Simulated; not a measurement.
# Ca on Ir(100): change of the work function, part 2 of 5

Wanted: Δφ(θ) for Ca/Ir(100), starting from the top site.

Plane-wave DFT, PBE, built-in PAW (the session's first sound run).

So far, work function, upper face (eV): step 2 (the clean slab) 5.56.

## 3. The covered slab, coverage 0.25 ML

System of this step: Ca/Ir(100). The cell holds 17 atoms: 16 Ir and 1 Ca. Its edges and angles: a = 5.431 Å, b = 5.431 Å, c = 27.072 Å, α = 90.0°, β = 90.0°, γ = 90.0°. Vacuum lies along c.

The clean slab as it ended is repeated in the plane and the adsorbate is set on one face; the cell's size fixes the coverage, and the k-mesh shrinks with it to keep the sampling density about even. Adsorbate and upper layers relax, since the dipole depends on the height.

input.yaml

```yaml
crystal:
  lattice:
    - [5.4305800796, 0.0, 0.0]
    - [0.0, 5.4305800796, 0.0]
    - [0.0, 0.0, 27.0719852293]
  atoms:
    - { symbol: Ir, position: [0.25, 0.25, 0.3324469899] }
    - { symbol: Ir, position: [0.0, 0.0, 0.4033690144] }
    - { symbol: Ir, position: [0.25, 0.25, 0.476048283] }
    - { symbol: Ir, position: [0.0, 0.0, 0.5446030317] }
    - { symbol: Ir, position: [0.25, 0.75, 0.3324469899] }
    - { symbol: Ir, position: [0.0, 0.5, 0.4033690144] }
    - { symbol: Ir, position: [0.25, 0.75, 0.476048283] }
    - { symbol: Ir, position: [0.0, 0.5, 0.5446030317] }
    - { symbol: Ir, position: [0.75, 0.25, 0.3324469899] }
    - { symbol: Ir, position: [0.5, 0.0, 0.4033690144] }
    - { symbol: Ir, position: [0.75, 0.25, 0.476048283] }
    - { symbol: Ir, position: [0.5, 0.0, 0.5446030317] }
    - { symbol: Ir, position: [0.75, 0.75, 0.3324469899] }
    - { symbol: Ir, position: [0.5, 0.5, 0.4033690144] }
    - { symbol: Ir, position: [0.75, 0.75, 0.476048283] }
    - { symbol: Ir, position: [0.5, 0.5, 0.5446030317] }
    - { symbol: Ca, position: [0.0, 0.0, 0.6675530101] }
kpoints:
  mp_grid: { grid: [6, 6, 1] }
hamiltonian:
  xc: pbe
scf:
  occupations: { method: fermi_dirac, width: 0.1 }
  convergence: { dr2_threshold: 1.0e-08 }
efield:
  axis: 3
  dipole_correction: true
  ramp_position: 0.97
  ramp_width: 0.06
relax:
  f_tol: 0.02
  max_steps: 60
  constraints: [{ sites: [0, 1, 4, 5, 8, 9, 12, 13] }]
output:
  bader: true
  dos: { projected: true, e_range: [-8, 4] }
  write_potential: true
  write_density: true
  volumetric_format: npy
  elf: true
```

Launch:

```sh
$ dft run input.yaml --threads 4 --pin off --max-ram 12288MiB --backend cpu --events-out ev --progress --plain --runs-dir out
```

Numbers of over 12 decimals in the logs are rounded to 6 here.

The program printed:

```text
[...]
Crystal: 17 atoms, lattice volume = 798.385 Å³
Basis set: ecut = 420 eV, 15551 PW (Γ), exchange–correlation on 80×80×384 points (8 copies of the dense FFT grid, shifted against one another)
Bands: 170, of which v1, the nominal top of the filled ones, is band 141 counted from 1 (140 counted from 0)
Symmetry: 8 space group operations
[...]
k-points: 10 of 36
[...]
SCF iter   1: F=—  HF=-192772.162690 eV  |F-HF|=—  |Δ(HF+E_count)|=         —  Δρ=9.95e-3  dr2=2.33e1  ethr=1.77e-3  p=0.522 e·Å  D=1.18e-1 V/Å  ΔV_dip=-3.20 eV  dr2_dipole=1.07e1  V_vac-E_F(+/−)=2.03/5.23 eV  ⟨swp⟩=10.3  Hψ=8201  notcnv=0
[...]
SCF iter  13: F=-192771.604882 eV  HF=-192771.604882 eV  |F-HF|=5.06e-9  |Δ(HF+E_count)|=   1.22e-8  Δρ=3.06e-7  dr2=2.49e-9  ethr=3.55e-12  p=0.414 e·Å  D=9.37e-2 V/Å  ΔV_dip=-2.54 eV  dr2_dipole=3.18e-11  V_vac-E_F(+/−)=3.02/5.56 eV  ⟨swp⟩=12.0  Hψ=12399  notcnv=0
SCF 1 converged in 13 iterations: F = -192771.604882 eV  dr2 = 2.49e-9
[...]
relax step   1: F+E_penalty+E_count = -192771.60488164 eV  Δ(F+E_penalty+E_count) = +0.000e0 eV  max|allowed force component| = 1.769e0 eV/Å  Δτ_max = 0.0000 Å  (13 SCF iters, accepted)
[...]
SCF iter  11: F=-192771.982667 eV  HF=-192771.982667 eV  |F-HF|=2.79e-9  |Δ(HF+E_count)|=   1.80e-8  Δρ=5.67e-7  dr2=8.88e-9  ethr=3.55e-12  p=0.443 e·Å  D=1.00e-1 V/Å  ΔV_dip=-2.72 eV  dr2_dipole=1.05e-9  V_vac-E_F(+/−)=2.85/5.57 eV  ⟨swp⟩=14.4  Hψ=12753  notcnv=0
SCF 2 converged in 11 iterations: F = -192771.982667 eV  dr2 = 8.88e-9
relax step   2: F+E_penalty+E_count = -192771.98266711 eV  Δ(F+E_penalty+E_count) = -3.778e-1 eV  max|allowed force component| = 1.922e0 eV/Å  Δτ_max = 0.1948 Å  (11 SCF iters, accepted)
SCF iter   1: F=—  HF=-192772.395748 eV  |F-HF|=—  |Δ(HF+E_count)|=         —  Δρ=2.92e-3  dr2=3.70e-1  ethr=1.11e-3  p=0.443 e·Å  D=1.00e-1 V/Å  ΔV_dip=-2.72 eV  dr2_dipole=1.42e-3  V_vac-E_F(+/−)=2.86/5.58 eV  ⟨swp⟩=7.8  Hψ=5232  notcnv=0  defer=10
[...]
SCF iter  12: F=-192772.365278 eV  HF=-192772.365278 eV  |F-HF|=9.90e-10  |Δ(HF+E_count)|=   1.45e-8  Δρ=2.50e-7  dr2=1.98e-9  ethr=3.55e-12  p=0.480 e·Å  D=1.09e-1 V/Å  ΔV_dip=-2.94 eV  dr2_dipole=9.25e-11  V_vac-E_F(+/−)=2.63/5.57 eV  ⟨swp⟩=9.2  Hψ=10519  notcnv=0
SCF 3 converged in 12 iterations: F = -192772.365278 eV  dr2 = 1.98e-9
relax step   3: F+E_penalty+E_count = -192772.36527787 eV  Δ(F+E_penalty+E_count) = -3.826e-1 eV  max|allowed force component| = 1.857e0 eV/Å  Δτ_max = 0.1935 Å  (12 SCF iters, accepted)
[...]
relax step   4: F+E_penalty+E_count = -192772.70635592 eV  Δ(F+E_penalty+E_count) = -3.411e-1 eV  max|allowed force component| = 1.325e0 eV/Å  Δτ_max = 0.1948 Å  (12 SCF iters, accepted)
[...]
relax step   5: F+E_penalty+E_count = -192772.89192653 eV  Δ(F+E_penalty+E_count) = -1.856e-1 eV  max|allowed force component| = 6.827e-1 eV/Å  Δτ_max = 0.2000 Å  (10 SCF iters, accepted)
[...]
relax step   6: F+E_penalty+E_count = -192772.93048938 eV  Δ(F+E_penalty+E_count) = -3.856e-2 eV  max|allowed force component| = 9.120e-2 eV/Å  Δτ_max = 0.1283 Å  (10 SCF iters, accepted)
SCF iter   1: F=—  HF=-192772.930879 eV  |F-HF|=—  |Δ(HF+E_count)|=         —  Δρ=2.38e-4  dr2=4.11e-4  ethr=4.07e-6  p=0.576 e·Å  D=1.31e-1 V/Å  ΔV_dip=-3.54 eV  dr2_dipole=2.05e-5  V_vac-E_F(+/−)=2.03/5.57 eV  ⟨swp⟩=3.0  Hψ=3240  notcnv=0  defer=21
[...]
SCF iter   7: F=-192772.930862 eV  HF=-192772.930862 eV  |F-HF|=3.75e-9  |Δ(HF+E_count)|=   3.63e-8  Δρ=4.24e-7  dr2=5.38e-9  ethr=3.55e-12  p=0.575 e·Å  D=1.30e-1 V/Å  ΔV_dip=-3.53 eV  dr2_dipole=2.70e-9  V_vac-E_F(+/−)=2.04/5.57 eV  ⟨swp⟩=12.3  Hψ=13359  notcnv=0
SCF 7 converged in 7 iterations: F = -192772.930862 eV  dr2 = 5.38e-9
relax step   7: F+E_penalty+E_count = -192772.93086210 eV  Δ(F+E_penalty+E_count) = -3.727e-4 eV  max|allowed force component| = 1.298e-2 eV/Å  Δτ_max = 0.0082 Å  (7 SCF iters, accepted)
NSCF: frozen V_eff on 10 k-points
[...]
SCF converged after 7 iterations
Free energy (F): -192772.930862 eV
[...]
Internal energy: -192772.184188 eV  (E = F + TS)
E sigma→0 (E₀):  -192772.557525 eV
Entropy (-TS):   -0.746674 eV (-43.922 meV/atom)
Fermi energy:    5.033442 eV
Dipole field:    D = 0.130465 V/Å  (p = 0.575633 e·Å, saw-weighted, corrected)
Work function:   Φ+ = 2.0347 eV   Φ− = 5.5666 eV
[...]
--- Forces (eV/Å), atoms counted from 1 ---
  atom   1  Ir    -0.01312103    -0.01312103     0.69966409
  atom   2  Ir     0.00000000     0.00000000    -0.54446776
  atom   3  Ir     0.00095622     0.00095622     0.00211720
  atom   4  Ir     0.00000000     0.00000000     0.01298005
  atom   5  Ir    -0.01312103     0.01312103     0.69966409
  atom   6  Ir    -0.00000000     0.00000000    -0.62223347
  atom   7  Ir     0.00095622    -0.00095622     0.00211720
  atom   8  Ir     0.00000000     0.00000000    -0.00689568
  atom   9  Ir     0.01312103    -0.01312103     0.69966409
  atom  10  Ir     0.00000000     0.00000000    -0.62223347
  atom  11  Ir    -0.00095622     0.00095622     0.00211720
  atom  12  Ir     0.00000000     0.00000000    -0.00689568
  atom  13  Ir     0.01312103     0.01312103     0.69966409
  atom  14  Ir    -0.00000000     0.00000000    -1.00598533
  atom  15  Ir    -0.00095622    -0.00095622     0.00211720
  atom  16  Ir     0.00000000     0.00000000    -0.00303926
  atom  17  Ca    -0.00000000     0.00000000    -0.00836797
  max |Σ_I F_I| component: 1.34e-5 eV/Å
--- Band table (eV; the first three rows and the last of 10) ---
  k-point 0: bands = [... 137 lower, 5.0443, 5.3186, 5.4322, 5.5302, 5.7601, 5.7601, 5.7768, 5.8021, ... 25 higher]
  k-point 1: bands = [... 137 lower, 5.2097, 5.3208, 5.3455, 5.3873, 5.3925, 5.4306, 5.5255, 5.5883, ... 25 higher]
  k-point 2: bands = [... 137 lower, 4.7483, 4.8340, 5.0045, 5.2166, 5.2487, 5.2753, 5.3935, 5.4703, ... 25 higher]
  k-point 9: bands = [... 137 lower, 3.8372, 3.8442, 3.8442, 4.6030, 4.6389, 4.6389, 4.6620, 4.6654, ... 25 higher]
--- Relaxed structure (7 steps of the walk, 7 accepted, 0 SCFs on fresh bases) ---
  F+E_penalty+E_count = -192772.93086210 eV   max|allowed force component| = 1.298e-2 eV/Å
  atoms:
    - { symbol: Ir, position: [0.25, 0.25, 0.3324469899] }
    - { symbol: Ir, position: [0.0, 0.0, 0.4033690144] }
    - { symbol: Ir, position: [0.253250, 0.253250, 0.476419] }
    - { symbol: Ir, position: [0, 0.0, 0.541513] }
    - { symbol: Ir, position: [0.25, 0.750000, 0.3324469899] }
    - { symbol: Ir, position: [0.0, 0.5, 0.4033690144] }
    - { symbol: Ir, position: [0.253250, 0.746750, 0.476419] }
    - { symbol: Ir, position: [0, 0.5, 0.546646] }
    - { symbol: Ir, position: [0.750000, 0.25, 0.3324469899] }
    - { symbol: Ir, position: [0.5, 0.0, 0.4033690144] }
    - { symbol: Ir, position: [0.746750, 0.253250, 0.476419] }
    - { symbol: Ir, position: [0.5, 0.0, 0.546646] }
    - { symbol: Ir, position: [0.750000, 0.750000, 0.3324469899] }
    - { symbol: Ir, position: [0.5, 0.5, 0.4033690144] }
    - { symbol: Ir, position: [0.746750, 0.746750, 0.476419] }
    - { symbol: Ir, position: [0.5, 0.5, 0.546805] }
    - { symbol: Ca, position: [0, 0.0, 0.634193] }
--- Bader charges: 17 sites ---
  site symbol  charge [e]  shift [e]
     0     Ir     -0.0559     0.0000
     1     Ir      0.0469     0.0000
     2     Ir      0.0428     0.0000
     3     Ir     -0.4177     0.0007
     4     Ir     -0.0559     0.0000
     5     Ir      0.0510     0.0000
     6     Ir      0.0428     0.0000
     7     Ir     -0.3396     0.0000
     8     Ir     -0.0559     0.0000
     9     Ir      0.0510     0.0000
    10     Ir      0.0428     0.0000
    11     Ir     -0.3396     0.0000
    12     Ir     -0.0559     0.0000
    13     Ir      0.0477     0.0000
    14     Ir      0.0428     0.0000
    15     Ir     -0.1633     0.0000
    16     Ca      1.1162     0.0006
  estimated error of the sums over rays = 5.8e-4 e
```

It took 6.6 min on 4 threads of Arm Neoverse V1, shared host; peak memory 3.4 GiB.

Step by step:

```tsv
step	energy less that of the first step (eV)	largest force component (eV/Å)
1	0.0000	1.7687
2	-0.3778	1.9218
3	-0.7604	1.8569
4	-1.1015	1.3253
5	-1.2870	0.6827
6	-1.3256	0.0912
7	-1.3260	0.0130
```

Forces are held to the 8 operations that the run works with; a distortion that breaks them can't arise in this run.

The atoms that moved most (Å):

```tsv
atom	dx	dy	dz	length
Ca17	0.000	0.000	-0.903	0.903
Ir4	0.000	0.000	-0.084	0.084
Ir16	0.000	0.000	0.060	0.060
Ir12	0.000	0.000	0.055	0.055
Ir8	0.000	0.000	0.055	0.055
Ir3	0.018	0.018	0.010	0.027
Ir7	0.018	-0.018	0.010	0.027
Ir11	-0.018	0.018	0.010	0.027
```

The relaxed structure:

```cif
data_structure
_symmetry_space_group_name_H-M 'P 1'
_symmetry_Int_Tables_number 1
_cell_length_a 5.4306
_cell_length_b 5.4306
_cell_length_c 27.0720
_cell_angle_alpha 90.000
_cell_angle_beta 90.000
_cell_angle_gamma 90.000
_cell_volume 798.39
loop_
_atom_site_label
_atom_site_type_symbol
_atom_site_fract_x
_atom_site_fract_y
_atom_site_fract_z
_atom_site_occupancy
Ir1 Ir 0.25000 0.25000 0.33245 1
Ir2 Ir 0.00000 0.00000 0.40337 1
Ir3 Ir 0.25325 0.25325 0.47642 1
Ir4 Ir 0.00000 0.00000 0.54151 1
Ir5 Ir 0.25000 0.75000 0.33245 1
Ir6 Ir 0.00000 0.50000 0.40337 1
Ir7 Ir 0.25325 0.74675 0.47642 1
Ir8 Ir 0.00000 0.50000 0.54665 1
Ir9 Ir 0.75000 0.25000 0.33245 1
Ir10 Ir 0.50000 0.00000 0.40337 1
Ir11 Ir 0.74675 0.25325 0.47642 1
Ir12 Ir 0.50000 0.00000 0.54665 1
Ir13 Ir 0.75000 0.75000 0.33245 1
Ir14 Ir 0.50000 0.50000 0.40337 1
Ir15 Ir 0.74675 0.74675 0.47642 1
Ir16 Ir 0.50000 0.50000 0.54680 1
Ca17 Ca 0.00000 0.00000 0.63419 1
```

This step gave:

- energy at zero smearing: -192772.5575 eV
- work function, upper face: 2.035 eV
- work function, lower face: 5.567 eV
- dipole along the normal: 0.5756 e·Å
- step between the vacuum levels: -3.532 eV

Running mean over 1.92 Å of the planar mean; the ramp of the sawtooth is left out. Table of electron's electrostatic potential energy less the Fermi level by z:

z (Å), electron's electrostatic potential energy less the Fermi level (eV) and a bar from the least value:
```
      3.5        5.6 ##############################
      4.0        5.6 ##############################
      4.5        5.6 ##############################
      5.0        5.6 ##############################
      5.5        5.6 ##############################
      6.0        5.5 ##############################
      6.5        5.4 ##############################
      7.0        4.7 #############################
      7.5        2.2 #########################
      8.0       -3.5 ################
      8.5       -9.5 #######
      9.0      -12.3 ##
      9.5      -13.0 #
     10.0      -13.2 #
     10.5      -13.3 #
     11.0      -13.3 #
     11.5      -12.9 #
     12.0      -12.8 ##
     12.5      -13.1 #
     13.0      -13.6 
     13.5      -13.9 
     14.0      -13.8 
     14.5      -13.1 #
     15.0      -11.6 ####
     15.5       -7.5 ##########
     16.0       -2.5 ##################
     16.5       -0.1 #####################
     17.0       -0.4 #####################
     17.5       -0.7 ####################
     18.0       -0.2 #####################
     18.5        0.8 #######################
     19.0        1.5 ########################
     19.5        1.8 ########################
     20.0        1.9 ########################
     20.5        2.0 ########################
     21.0        2.0 #########################
     21.5        2.0 #########################
     22.0        2.0 #########################
     22.5        2.0 #########################
     23.0        2.0 #########################
     23.5        2.0 #########################
```

The density of states has structure finer than the step of the table below, so its rows give means over 0.25 eV, whole bins alone (the curve runs from -8 to 1.98 eV). Peaks (eV: height): -5.050: 46.6, -3.370: 49.5, -3.310: 50.5, -3.220: 40.4, -2.740: 63.5, -1.950: 42.2, 0.840: 42.0.

Density of states against energy, zero at the Fermi level; means over each step:

energy (eV), density of states (states/eV a cell) and a bar:
```
    -7.75        2.9 
    -7.50        5.4 ###
    -7.25       10.2 ########
    -7.00       10.7 ########
    -6.75       13.6 ###########
    -6.50       16.8 ###############
    -6.25       17.9 ################
    -6.00       19.8 ##################
    -5.75       17.8 ################
    -5.50       14.2 ############
    -5.25       15.7 #############
    -5.00       15.1 #############
    -4.75       15.2 #############
    -4.50       16.7 ###############
    -4.25       20.4 ##################
    -4.00       17.0 ###############
    -3.75       19.1 #################
    -3.50       24.1 ######################
    -3.25       31.5 ##############################
    -3.00       22.7 #####################
    -2.75       23.4 ######################
    -2.50       13.5 ###########
    -2.25       19.6 ##################
    -2.00       30.7 #############################
    -1.75       19.6 ##################
    -1.50       19.8 ##################
    -1.25       23.5 ######################
    -1.00       20.7 ###################
    -0.75       22.3 ####################
    -0.50       20.2 ##################
    -0.25       22.2 ####################
     0.00       23.0 #####################
     0.25       21.0 ###################
     0.50       16.3 ##############
     0.75       24.9 #######################
     1.00       24.2 ######################
     1.25       12.6 ##########
     1.50       11.2 #########
     1.75        8.2 ######
```

Projected DOS per atom over height of the atomic layer and energy from the Fermi level. Layers: Ir4 Ir4 Ir4 Ir4 Ca from below.

Values in states/eV, 22 rows by 5 columns, each cell a mean:
```
0.41 0.30 0.31 0.39 0.07
0.60 0.70 0.66 0.62 0.30
1.32 1.59 1.62 1.24 0.55
1.21 0.98 1.01 1.02 0.75
1.80 1.18 1.01 1.43 0.29
1.68 1.08 0.80 1.34 0.24
1.63 0.93 0.99 1.54 0.34
1.33 0.99 1.14 1.56 0.25
2.24 1.09 1.08 1.80 0.40
1.51 0.79 0.68 1.48 0.20
1.31 0.73 0.80 1.65 0.09
1.70 1.85 1.83 1.70 0.08
1.00 1.12 1.19 1.32 0.04
1.04 1.32 1.25 1.01 0.01
1.00 1.13 1.02 0.95 0.01
0.89 0.99 0.85 0.87 0.00
0.82 1.16 1.06 0.90 0.01
0.93 1.55 1.50 0.92 0.01
0.54 1.31 1.62 0.78 0.02
0.28 1.00 1.19 0.44 0.01
0.25 0.73 0.81 0.32 0.01
0.10 0.29 0.31 0.13 0.01
```
Columns: height of the atomic layer (Å) from 9 to 17.2 (not evenly spaced); rows upwards: energy from the Fermi level (eV) from -7.96 to 1.95.

Valence density in the ca plane at fractional y = 0.000, with atoms of Ir and Ca within 0.2 Å of it. It is the smooth field of the valence electrons, not physical close to the nuclei.

Ten even steps from '0' (0.0 e/Å³) to '9' (8.9 e/Å³), each cell a mean:
```
00000037972000001698410136520000000000000000
00000012320000000233100012100000000000000000
00000000000000000000000000000000000000000000
00000000000000000000000000000000000000000000
00000001110000000011000000000000000000000000
00000015741000000266310000000000000000000000
00000038983000001599720000000000000000000000
00000037972000000489510000000000000000000000
00000012320000000133200000000000000000000000
00000000000000000000000000000000000000000000
00000000000000000000000000000000000000000000
00000001110000000111000000000000000000000000
00000015741000001466200024310000000000000000
00000038983000002799510147620000000000000000
```
Columns run along c (16.0 Å, from fractional 0.29 to 0.89 of the cell), rows up along a (5.4 Å). Atoms in or near the plane, at fractional coordinates: Ir at (0.40, 0.00), Ir at (0.54, 0.00), Ir at (0.40, 0.50), Ir at (0.55, 0.50), Ca at (0.63, 0.00).

ELF in the ca plane at fractional y = 0.000, with atoms of Ir and Ca within 0.2 Å of it. It is the smooth field of the valence electrons, not physical close to the nuclei.

Ten even steps from '0' (0.00) to '9' (0.86), each cell a mean:
```
22222367675322225767753599995213554210000000
33333335653332233466442279972113443210000000
44433333333333333233443113310012332100000000
44433333333333333334444200000012211000000000
34433323432333333344333432111111110000000000
22223347774322223577643444322211000000000000
12222367476321124765764444432211000000000000
22222367675322224776754444332211000000000000
33333335653332233466533443211111100000000000
44433333333333333233334310000112111000000000
44433333333333333334454101100012221100000000
34433323432333333344343147741013432110000000
22223347774322224677542499984113443210000000
22222367476321125756753699996213554210000000
```
Columns run along c (16.0 Å, from fractional 0.29 to 0.89 of the cell), rows up along a (5.4 Å). Atoms in or near the plane, at fractional coordinates: Ir at (0.40, 0.00), Ir at (0.54, 0.00), Ir at (0.40, 0.50), Ir at (0.55, 0.50), Ca at (0.63, 0.00).

Electrostatic potential energy in the ca plane at fractional y = 0.000, with atoms of Ir and Ca within 0.2 Å of it. With pseudopotentials it is smooth inside the atoms' cores, unlike the true potential.

Values in eV, 8 rows by 16 columns, each cell a mean:
```
  8   5 -33 -40   4   3 -44 -26 -11 -41  -2   6   8   8   8   8
  6   4  -1  -2   4   4  -3   2   4  -3   4   7   8   8   8   8
  6   4  -8 -11   4   4  -9  -7   8   7   7   7   8   8   8   8
  8   6 -40 -48   4   5 -45 -41   7   8   8   8   8   8   8   8
  8   5 -33 -40   4   5 -37 -34   7   8   8   8   8   8   8   8
  6   4  -1  -2   4   4  -1   0   7   5   6   7   8   8   8   8
  6   4  -8 -11   5   4 -12  -4   1 -11   2   7   8   8   8   8
  8   6 -40 -48   4   2 -52 -33 -16 -51  -4   6   8   8   8   8
```
Columns run along c (16.0 Å, from fractional 0.29 to 0.89 of the cell; values clipped at the 3rd and 97th percentile), rows up along a (5.4 Å). Atoms in or near the plane, at fractional coordinates: Ir at (0.40, 0.00), Ir at (0.54, 0.00), Ir at (0.40, 0.50), Ir at (0.55, 0.50), Ca at (0.63, 0.00).

The relaxation took 7 steps and lowered the energy by 1.3 eV; the largest force on the free atoms ends at 0.013 eV/Å.

By hand: a sheet of dipoles makes a step −p/(ε₀A) in the electron's potential. With e/ε₀ = 180.95 V·Å, p = 0.5756 e·Å and A = 29.49 Å², that is −180.95 × (0.5756) / 29.49 = -3.532 eV, and the two vacuum levels of the run differ by -3.532 eV.

The covered face has 2.03 eV, -3.53 eV against the clean one; the bare back face has moved by -0.01 eV, a measure of how thin the slab is.

[end of part 2 of 5]

[Logs are printed without paths, hosts, clocks, repeated set-up lines and the standing remarks that a program may print on its own settings, such as how far it seeks lower states.]

[Hosts, paths, dates, database ids (printed as entryN), source tags and the programs' standing remarks are cut or masked in the printed files.]

[Maps of the electrostatic potential energy from the program leave out the sawtooth potential of an applied field or a dipole correction, so their vacuum need not be flat; planar profiles and work functions include it.]

[The density of states shown here was stored with 400 of the rows of the run's finer table, so its peaks can read low, often by over a quarter, or be missed, and its means over a window can be off by a tenth or more.]
